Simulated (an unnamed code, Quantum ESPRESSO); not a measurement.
# BN (P6_3/mmc): third-order response, part 2 of 4

Which lines does BN (P6_3/mmc) show in Raman and infrared spectra?

Quantum ESPRESSO 8.0 development, patched; DFT LDA, scalar-relativistic, plane waves, PseudoDojo norm-conserving pseudopotentials.

So far. Step 2 (A probe with smearing): A gap of 4.3 eV opens on this mesh, so the crystal is taken as an insulator; the start stands at -3.6 GPa. The relaxed cell has a = 2.488, c = 6.415 Å (conventional setting).

The database entry behind the starting cell differs from later determinations by our own check (about 0.3 % short, minor phase), so it need not match the best structure at ambient conditions.

### 4. Relaxing the cell and atoms

A variable-cell run keeps the plane waves of its start, so its end shows a stress on a fresh basis; a second run from that cell removes it.

File relax.in:

```
 &control
    calculation='vc-relax',
    prefix='x',
    outdir='./tmp',
    pseudo_dir='./pseudo',
    tprnfor=.true.,
    tstress=.true.,
    forc_conv_thr=2.0d-05,
    etot_conv_thr=1.0d-07,
    nstep=40,
 /
 &system
    ibrav=4,
    celldm(1)=4.70149829,
    celldm(3)=2.57859959,
    nat=4,
    ntyp=2,
    ecutwfc=72.0,
    occupations='fixed',
    nbnd=10,
 /
 &electrons
    conv_thr=1.0d-11,
    mixing_beta=0.7,
    electron_maxstep=100,
 /
 &ions
 /
 &cell
    press_conv_thr=0.2,
 /
ATOMIC_SPECIES
 B      10.8100  B.upf
 N      14.0070  N.upf
ATOMIC_POSITIONS crystal
 B      0.333333333   0.666666667   0.250000000
 B      0.666666667   0.333333333   0.750000000
 N      0.333333333   0.666666667   0.750000000
 N      0.666666667   0.333333333   0.250000000
K_POINTS automatic
 9 9 4 0 0 0
```

Launch:

```
OMP_NUM_THREADS=1 mpirun -n 4 pw.x -nk 4 -in relax.in > relax.out
```

The program printed:

```text
[banners, grids, parts of the stress and lines that vanish by symmetry left out]
[banner, memory and clock lines left out]
Program PWSCF v.8.0dev

[...]
kinetic-energy cutoff     =      72.0000  Ry
     charge density cutoff     =     288.0000  Ry
     scf convergence threshold =      1.0E-11
[...]
energy convergence thresh.=      1.0E-07
     force convergence thresh. =      2.0E-05
     press convergence thresh. =      2.0E-01
     Exchange-correlation= SLA-PW-NOGX-NOGC
                           (   1   4   0   0   0   0   0)
[...]
24 Sym. Ops., with inversion, found (12 have fractional translation)
[...]
number of k points=    36
[...]
End of self-consistent calculation
[...]
highest occupied, lowest unoccupied level (ev):     4.9303    9.1748
!    total energy              =     -53.68481362 Ry
[...]
convergence has been achieved in  19 iterations
[...]
atom    1 type  1   force =    -0.00000000   -0.00000000    0.00000000
     atom    2 type  1   force =     0.00000000    0.00000000    0.00000000
     atom    3 type  2   force =    -0.00000000    0.00000000    0.00000000
     atom    4 type  2   force =     0.00000000   -0.00000000   -0.00000000
     Total force =     0.000000     Total SCF correction =     0.000000
[...]
total   stress  (Ry/bohr**3)                   (kbar)     P=       -2.38
[...]
number of bfgs steps    =   0
[...]
CELL_PARAMETERS (alat=  4.70149829)
[...]
ATOMIC_POSITIONS (crystal)
B                0.3333333330        0.6666666670        0.2500000000
B                0.6666666670        0.3333333330        0.7500000000
N                0.3333333330        0.6666666670        0.7500000000
N                0.6666666670        0.3333333330        0.2500000000
[...]
New effective cutoffs (rho, wfc):  287.62   72.07
[...]
End of self-consistent calculation
[...]
highest occupied, lowest unoccupied level (ev):     4.9425    9.1880
!    total energy              =     -53.68481676 Ry
[...]
convergence has been achieved in   6 iterations
[...]
atom    1 type  1   force =     0.00000000    0.00000000    0.00000000
     atom    2 type  1   force =    -0.00000000   -0.00000000   -0.00000000
     atom    3 type  2   force =    -0.00000000   -0.00000000    0.00000000
     atom    4 type  2   force =     0.00000000    0.00000000   -0.00000000
     Total force =     0.000000     Total SCF correction =     0.000000
[...]
total   stress  (Ry/bohr**3)                   (kbar)     P=        0.15
[...]
number of bfgs steps    =   1
[...]
CELL_PARAMETERS (alat=  4.70149829)
[...]
ATOMIC_POSITIONS (crystal)
[...]
New effective cutoffs (rho, wfc):  288.08   72.30
[...]
End of self-consistent calculation
[...]
highest occupied, lowest unoccupied level (ev):     4.9606    9.2049
!    total energy              =     -53.68482354 Ry
[...]
convergence has been achieved in   7 iterations
[...]
atom    1 type  1   force =     0.00000000    0.00000000    0.00000000
     atom    2 type  1   force =     0.00000000    0.00000000    0.00000000
     atom    3 type  2   force =     0.00000000    0.00000000   -0.00000000
     atom    4 type  2   force =    -0.00000000    0.00000000    0.00000000
     Total force =     0.000000     Total SCF correction =     0.000000
[...]
total   stress  (Ry/bohr**3)                   (kbar)     P=        0.68
[...]
number of bfgs steps    =   3
[...]
CELL_PARAMETERS (alat=  4.70149829)
[...]
ATOMIC_POSITIONS (crystal)
[...]
New effective cutoffs (rho, wfc):  290.19   72.92
[...]
End of self-consistent calculation
[...]
highest occupied, lowest unoccupied level (ev):     5.0054    9.2453
!    total energy              =     -53.68483455 Ry
[...]
convergence has been achieved in  10 iterations
[...]
Total force =     0.000000     Total SCF correction =     0.000000
[...]
total   stress  (Ry/bohr**3)                   (kbar)     P=        0.26
[...]
number of bfgs steps    =   4
[...]
CELL_PARAMETERS (alat=  4.70149829)
[...]
ATOMIC_POSITIONS (crystal)
[...]
New effective cutoffs (rho, wfc):  290.72   73.08
[...]
End of self-consistent calculation
[...]
highest occupied, lowest unoccupied level (ev):     5.0164    9.2551
!    total energy              =     -53.68483503 Ry
[...]
convergence has been achieved in   8 iterations
[...]
Total force =     0.000000     Total SCF correction =     0.000000
[...]
total   stress  (Ry/bohr**3)                   (kbar)     P=        0.01
[...]
number of bfgs steps    =   5
[...]
small trust_radius: resetting bfgs history
[...]
CELL_PARAMETERS (alat=  4.70149829)
[...]
ATOMIC_POSITIONS (crystal)
[...]
New effective cutoffs (rho, wfc):  290.72   73.08
[...]
End of self-consistent calculation
[...]
highest occupied, lowest unoccupied level (ev):     5.0163    9.2550
!    total energy              =     -53.68483503 Ry
[...]
convergence has been achieved in   3 iterations
[...]
atom    1 type  1   force =    -0.00000000   -0.00000000   -0.00000000
     atom    2 type  1   force =     0.00000000    0.00000000    0.00000000
     atom    3 type  2   force =    -0.00000000   -0.00000000   -0.00000000
     atom    4 type  2   force =     0.00000000    0.00000000    0.00000000
     Total force =     0.000000     Total SCF correction =     0.000000
[...]
total   stress  (Ry/bohr**3)                   (kbar)     P=       -0.01
[...]
bfgs converged in   7 scf cycles and   6 bfgs steps
[...]
End of BFGS Geometry Optimization
     Final enthalpy           =     -53.6848350252 Ry
     File ./tmp/x.bfgs deleted, as requested
[...]
CELL_PARAMETERS (alat=  4.70149829)
[...]
ATOMIC_POSITIONS (crystal)
[...]
N                0.3333333330        0.6666666670        0.7500000000
N                0.6666666670        0.3333333330        0.2500000000
[...]
Final scf calculation at the relaxed structure.
[...]
kinetic-energy cutoff     =      72.0000  Ry
     charge density cutoff     =     288.0000  Ry
     scf convergence threshold =      1.0E-13
[...]
press convergence thresh. =      2.0E-01
     Exchange-correlation= SLA-PW-NOGX-NOGC
                           (   1   4   0   0   0   0   0)
[...]
24 Sym. Ops., with inversion, found (12 have fractional translation)
[...]
number of k points=    36
[...]
End of self-consistent calculation
[...]
highest occupied, lowest unoccupied level (ev):     5.0164    9.2551
!    total energy              =     -53.68475605 Ry
[...]
convergence has been achieved in  23 iterations
[...]
atom    1 type  1   force =     0.00000000    0.00000000    0.00000000
     atom    2 type  1   force =    -0.00000000   -0.00000000   -0.00000000
     atom    3 type  2   force =     0.00000000    0.00000000    0.00000000
     atom    4 type  2   force =     0.00000000    0.00000000    0.00000000
     Total force =     0.000000     Total SCF correction =     0.000000
[...]
total   stress  (Ry/bohr**3)                   (kbar)     P=       -0.53
[...]
XML data file, charge density, pseudopotentials, collected wavefunctions
```

Step by step:

```tsv
step	energy less that of the first step (eV)	largest force (eV/Å)	pressure (GPa)	volume (Å³)
1	0.0000	0.0000	-0.24	34.39
2	0.0000	0.0000	0.01	34.35
3	-0.0001	0.0000	0.08	34.29
4	-0.0002	0.0000	0.07	34.24
5	-0.0003	0.0000	0.03	34.15
6	-0.0003	0.0000	0.00	34.12
7	-0.0003	0.0000	0.00	34.12
8	0.0008	0.0000	-0.05	34.12
```

```tsv
conventional cell, symmetrised	before	after	change
a (Å)	2.488	2.488	-0.0 %
b (Å)	2.488	2.488	-0.0 %
c (Å)	6.415	6.367	-0.8 %
volume (Å³/atom)	8.60	8.53	-0.8 %
```

Final coordinates:

```cif
data_structure
_symmetry_space_group_name_H-M 'P 1'
_symmetry_Int_Tables_number 1
_cell_length_a 2.4876
_cell_length_b 2.4876
_cell_length_c 6.3667
_cell_angle_alpha 90.000
_cell_angle_beta 90.000
_cell_angle_gamma 120.000
_cell_volume 34.12
loop_
_atom_site_label
_atom_site_type_symbol
_atom_site_fract_x
_atom_site_fract_y
_atom_site_fract_z
_atom_site_occupancy
B1 B 0.33333 0.66667 0.25000 1
B2 B 0.66667 0.33333 0.75000 1
N3 N 0.33333 0.66667 0.75000 1
N4 N 0.66667 0.33333 0.25000 1
```

The last row of the table of steps is pw.x's closing run on a basis chosen anew for the final cell, so its energy can jump.

This step gave:

```yaml
volume_per_atom: 8.530 Å³
pressure: -0.05333 GPa
gap_on_the_k_mesh: 4.239 eV
```

The volume changes by -0.8 % from the cell with which this run began.

### 5. Ground state

Perturbation theory inherits every error of the wavefunctions, so the threshold is set near the limit of the arithmetic. With a gap, occupations are fixed, which also allows the response to an electric field.

File scf.in:

```
 &control
    calculation='scf',
    prefix='x',
    outdir='./tmp',
    pseudo_dir='./pseudo',
    tprnfor=.true.,
    tstress=.true.,
 /
 &system
    ibrav=4,
    celldm(1)=4.70097071,
    celldm(3)=2.55931454,
    nat=4,
    ntyp=2,
    ecutwfc=72.0,
    occupations='fixed',
    nbnd=10,
 /
 &electrons
    conv_thr=1.0d-12,
    mixing_beta=0.7,
    electron_maxstep=100,
 /
ATOMIC_SPECIES
 B      10.8100  B.upf
 N      14.0070  N.upf
ATOMIC_POSITIONS crystal
 B      0.333333333   0.666666667   0.250000000
 B      0.666666667   0.333333333   0.750000000
 N      0.333333333   0.666666667   0.750000000
 N      0.666666667   0.333333333   0.250000000
K_POINTS automatic
 9 9 4 0 0 0
```

Launch:

```
OMP_NUM_THREADS=1 mpirun -n 4 pw.x -nk 4 -in scf.in > scf.out
```

The program printed:

```text
[banners, grids, parts of the stress and lines that vanish by symmetry left out]
[banner, memory and clock lines left out]
Program PWSCF v.8.0dev

[...]
kinetic-energy cutoff     =      72.0000  Ry
     charge density cutoff     =     288.0000  Ry
     scf convergence threshold =      1.0E-12
[...]
Exchange-correlation= SLA-PW-NOGX-NOGC
                           (   1   4   0   0   0   0   0)
[...]
24 Sym. Ops., with inversion, found (12 have fractional translation)
[...]
number of k points=    36
[...]
End of self-consistent calculation
[...]
highest occupied, lowest unoccupied level (ev):     5.0164    9.2551
!    total energy              =     -53.68475605 Ry
[...]
convergence has been achieved in  22 iterations
[...]
atom    1 type  1   force =    -0.00000000   -0.00000000    0.00000000
     atom    2 type  1   force =     0.00000000   -0.00000000   -0.00000000
     atom    3 type  2   force =     0.00000000    0.00000000    0.00000000
     atom    4 type  2   force =    -0.00000000   -0.00000000   -0.00000000
     Total force =     0.000000     Total SCF correction =     0.000000
[...]
total   stress  (Ry/bohr**3)                   (kbar)     P=       -0.53
[...]
XML data file, charge density, pseudopotentials, collected wavefunctions
```

Numbers from this step:

| Item | Value |
| --- | --- |
| pressure | -0.05267 GPa |

The cell stands at -0.053 GPa, close enough for phonons.

### 6. Linear response at Γ

At q = 0 one unit cell holds all displacements; symmetry groups them into irreducible representations that are solved one by one. The response to a field gives ε∞ and the Born charges, which polar modes need. Third-order response adds the Raman tensors.

File ph.in:

```
phonons
 &inputph
    prefix='x',
    outdir='./tmp',
    fildyn='g.dyn',
    tr2_ph=1.0d-18,
    epsil=.true.,
    lraman=.true.,
    elop=.true.,
 /
0.000000000000 0.000000000000 0.000000000000
```

Launch:

```
OMP_NUM_THREADS=1 mpirun -n 4 ph.x -nk 4 -in ph.in > ph.out
```

The program printed:

```text
[banners, grids, parts of the stress and lines that vanish by symmetry left out]
[banner, memory and clock lines left out]
Program PHONON v.8.0dev

[...]
(   1q-points):
[...]
Exchange-correlation= PW
                           (   1   4   0   0   0   0   0)
[...]
kinetic-energy cut-off    =      72.0000  Ry
     charge density cut-off    =     288.0000  Ry
     convergence threshold     =      1.0E-18
[...]
Exchange-correlation= PW
                           (   1   4   0   0   0   0   0)
[...]
q = (   0.0000000   0.0000000   0.0000000 )
     25 Sym.Ops. (with q -> -q+G )
     G cutoff =  161.2159  (  19025 G-vectors)     FFT grid: ( 25, 25, 72)
     number of k points=    36
[...]
Mode symmetry, D_6h(6/mmm) point group:
[...]
Dielectric constant
[...]
End of electric fields calculation
          Dielectric constant in cartesian axis
          (       4.904858658      -0.000000000      -0.000000000 )
          (      -0.000000000       4.904858658       0.000000000 )
          (      -0.000000000       0.000000000       2.943919986 )
          Effective charges (d Force / dE) in cartesian axis without acoustic sum rule applied (asr)
           atom    1  B     Mean Z*:        2.08672
      Ex  (        2.69851       -0.00000        0.00000 )
      Ey  (       -0.00000        2.69851        0.00000 )
      Ez  (        0.00000        0.00000        0.86316 )
           atom    2  B     Mean Z*:        2.08672
      Ex  (        2.69851       -0.00000       -0.00000 )
      Ey  (       -0.00000        2.69851       -0.00000 )
      Ez  (       -0.00000        0.00000        0.86316 )
           atom    3  N     Mean Z*:       -2.08689
      Ex  (       -2.69872        0.00000        0.00000 )
      Ey  (        0.00000       -2.69872       -0.00000 )
      Ez  (        0.00000       -0.00000       -0.86323 )
           atom    4  N     Mean Z*:       -2.08689
      Ex  (       -2.69872        0.00000        0.00000 )
      Ey  (        0.00000       -2.69872       -0.00000 )
      Ez  (        0.00000        0.00000       -0.86323 )
          Effective charges Sum: Mean:       -0.00033
[...]
Effective charges (d Force / dE) in cartesian axis with asr applied:
           atom    1  B     Mean Z*:        2.08681
[...]
atom    2  B     Mean Z*:        2.08681
[...]
atom    3  N     Mean Z*:       -2.08681
[...]
atom    4  N     Mean Z*:       -2.08681
[...]
Dielectric constant from finite-differences
          (       4.904850803       0.000000000       0.000000000 )
          (      -0.000000000       4.904850803      -0.000000000 )
          (       0.000000000      -0.000000000       2.943792829 )
[...]
(       0.000000000       0.000000000       0.000000000 )
          (       0.000000000      -0.000000000       0.000000000 )
          (       0.000000000      -0.000000000       0.000000000 )
          (       0.000000000      -0.000000000      -0.000000000 )
          (      -0.000000000       0.000000000      -0.000000000 )
          (       0.000000000       0.000000000      -0.000000000 )
          (       0.000000000       0.000000000       0.000000000 )
          (      -0.000000000      -0.000000000       0.000000000 )
[...]
(      -0.000000000      -1.377090634       0.000000000 )
          (       0.000000000       0.000000000       0.000000000 )
          (      -0.000000000      -0.000000000       0.000000000 )
          (      -0.000000000      -0.000000000       0.000000000 )
          (       0.000000000       0.000000000       0.000000000 )
[...]
Representation #   1 mode #   1
[...]
End of self-consistent calculation
     Convergence has been achieved
     Representation #   2 mode #   2
[...]
End of self-consistent calculation
     Convergence has been achieved
     Representation #   3 modes #   3   4
[...]
End of self-consistent calculation
     Convergence has been achieved
     Representation #   4 modes #   5   6
[...]
End of self-consistent calculation
     Convergence has been achieved
     Representation #   5 mode #   7
[...]
End of self-consistent calculation
     Convergence has been achieved
     Representation #   6 mode #   8
[...]
End of self-consistent calculation
     Convergence has been achieved
     Representation #   7 modes #   9  10
[...]
End of self-consistent calculation
     Convergence has been achieved
     Representation #   8 modes #  11  12
[...]
End of self-consistent calculation
     Convergence has been achieved
[...]
Dielectric constant in cartesian axis
          (       4.904858658      -0.000000000      -0.000000000 )
          (      -0.000000000       4.904858658       0.000000000 )
          (      -0.000000000       0.000000000       2.943919986 )
          Effective charges (d Force / dE) in cartesian axis without acoustic sum rule applied (asr)
           atom    1  B     Mean Z*:        2.08672
      Ex  (        2.69851       -0.00000        0.00000 )
      Ey  (       -0.00000        2.69851        0.00000 )
      Ez  (        0.00000        0.00000        0.86316 )
           atom    2  B     Mean Z*:        2.08672
      Ex  (        2.69851       -0.00000       -0.00000 )
      Ey  (       -0.00000        2.69851       -0.00000 )
      Ez  (       -0.00000        0.00000        0.86316 )
           atom    3  N     Mean Z*:       -2.08689
      Ex  (       -2.69872        0.00000        0.00000 )
      Ey  (        0.00000       -2.69872       -0.00000 )
      Ez  (        0.00000       -0.00000       -0.86323 )
           atom    4  N     Mean Z*:       -2.08689
      Ex  (       -2.69872        0.00000        0.00000 )
      Ey  (        0.00000       -2.69872       -0.00000 )
      Ez  (        0.00000        0.00000       -0.86323 )
          Effective charges Sum: Mean:       -0.00033
[...]
Effective charges (d Force / dE) in cartesian axis with asr applied:
           atom    1  B     Mean Z*:        2.08681
[...]
atom    2  B     Mean Z*:        2.08681
[...]
atom    3  N     Mean Z*:       -2.08681
[...]
atom    4  N     Mean Z*:       -2.08681
[...]
q = (    0.000000000   0.000000000   0.000000000 )
[...]
freq (    1) =       0.039798 [THz] =       1.327534 [cm-1]
     freq (    2) =       0.039798 [THz] =       1.327534 [cm-1]
     freq (    3) =       0.044180 [THz] =       1.473691 [cm-1]
     freq (    4) =       1.654909 [THz] =      55.201831 [cm-1]
     freq (    5) =       1.654909 [THz] =      55.201831 [cm-1]
     freq (    6) =       3.849468 [THz] =     128.404431 [cm-1]
     freq (    7) =      22.469955 [THz] =     749.517019 [cm-1]
     freq (    8) =      24.476107 [THz] =     816.435038 [cm-1]
     freq (    9) =      41.610551 [THz] =    1387.978595 [cm-1]
     freq (   10) =      41.610551 [THz] =    1387.978595 [cm-1]
     freq (   11) =      41.613082 [THz] =    1388.063015 [cm-1]
     freq (   12) =      41.613082 [THz] =    1388.063015 [cm-1]
[...]
Mode symmetry, D_6h(6/mmm) point group:
     freq (   1-   2) =          1.3  [cm-1]   --> E_1u            I
     freq (   3-   3) =          1.5  [cm-1]   --> A_2u            I
     freq (   4-   5) =         55.2  [cm-1]   --> E_2g            R
     freq (   6-   6) =        128.4  [cm-1]   --> B_1g
     freq (   7-   7) =        749.5  [cm-1]   --> A_2u            I
     freq (   8-   8) =        816.4  [cm-1]   --> B_1g
     freq (   9-  10) =       1388.0  [cm-1]   --> E_1u            I
     freq (  11-  12) =       1388.1  [cm-1]   --> E_2g            R
```

This step gave:

```yaml
miss_of_the_charge_sum_rule: 4.20e-4 e
largest_acoustic_frequency_at_the_zone_centre_before_the_sum_rule: 1.47 cm⁻¹
highest_optical_zone_centre_mode_no_lo_to_term: 1388 cm⁻¹
lowest_optical_zone_centre_mode: 55.2 cm⁻¹
mean_high_frequency_dielectric_constant: 4.251
largest_born_charge_in_size_third_of_the_trace: 2.087 e
```

Born charge (rows field, columns displacement), before the sum rule (e), principal values of the symmetric part by kind of site:

```tsv
atom	atoms with these values	low	middle	high	mean
B1	2	0.86	2.70	2.70	2.09
N3	2	-2.70	-2.70	-0.86	-2.09
```

In full for B1:

```
2.70 0.00 0.00
0.00 2.70 0.00
0.00 0.00 0.86
```

High-frequency dielectric tensor:

```
4.90 0.00 0.00
0.00 4.90 0.00
0.00 0.00 2.94
```

The acoustic modes at Γ come out as far as 1.5 cm⁻¹ from zero, where they should vanish, a small numerical error; the Born charges miss their sum rule by 4.2e-4 e, which is good.

(Continued in part 3 of 4.)

[Host names and launcher messages were left out of these logs when they were recorded.]

[Logs are printed without paths, hosts, clocks, repeated set-up lines and the standing remarks that a program may print on its own settings, such as how far it seeks lower states.]

[Hosts, paths, dates, database ids (printed as entryN), source tags and the programs' standing remarks are cut or masked in the printed files.]
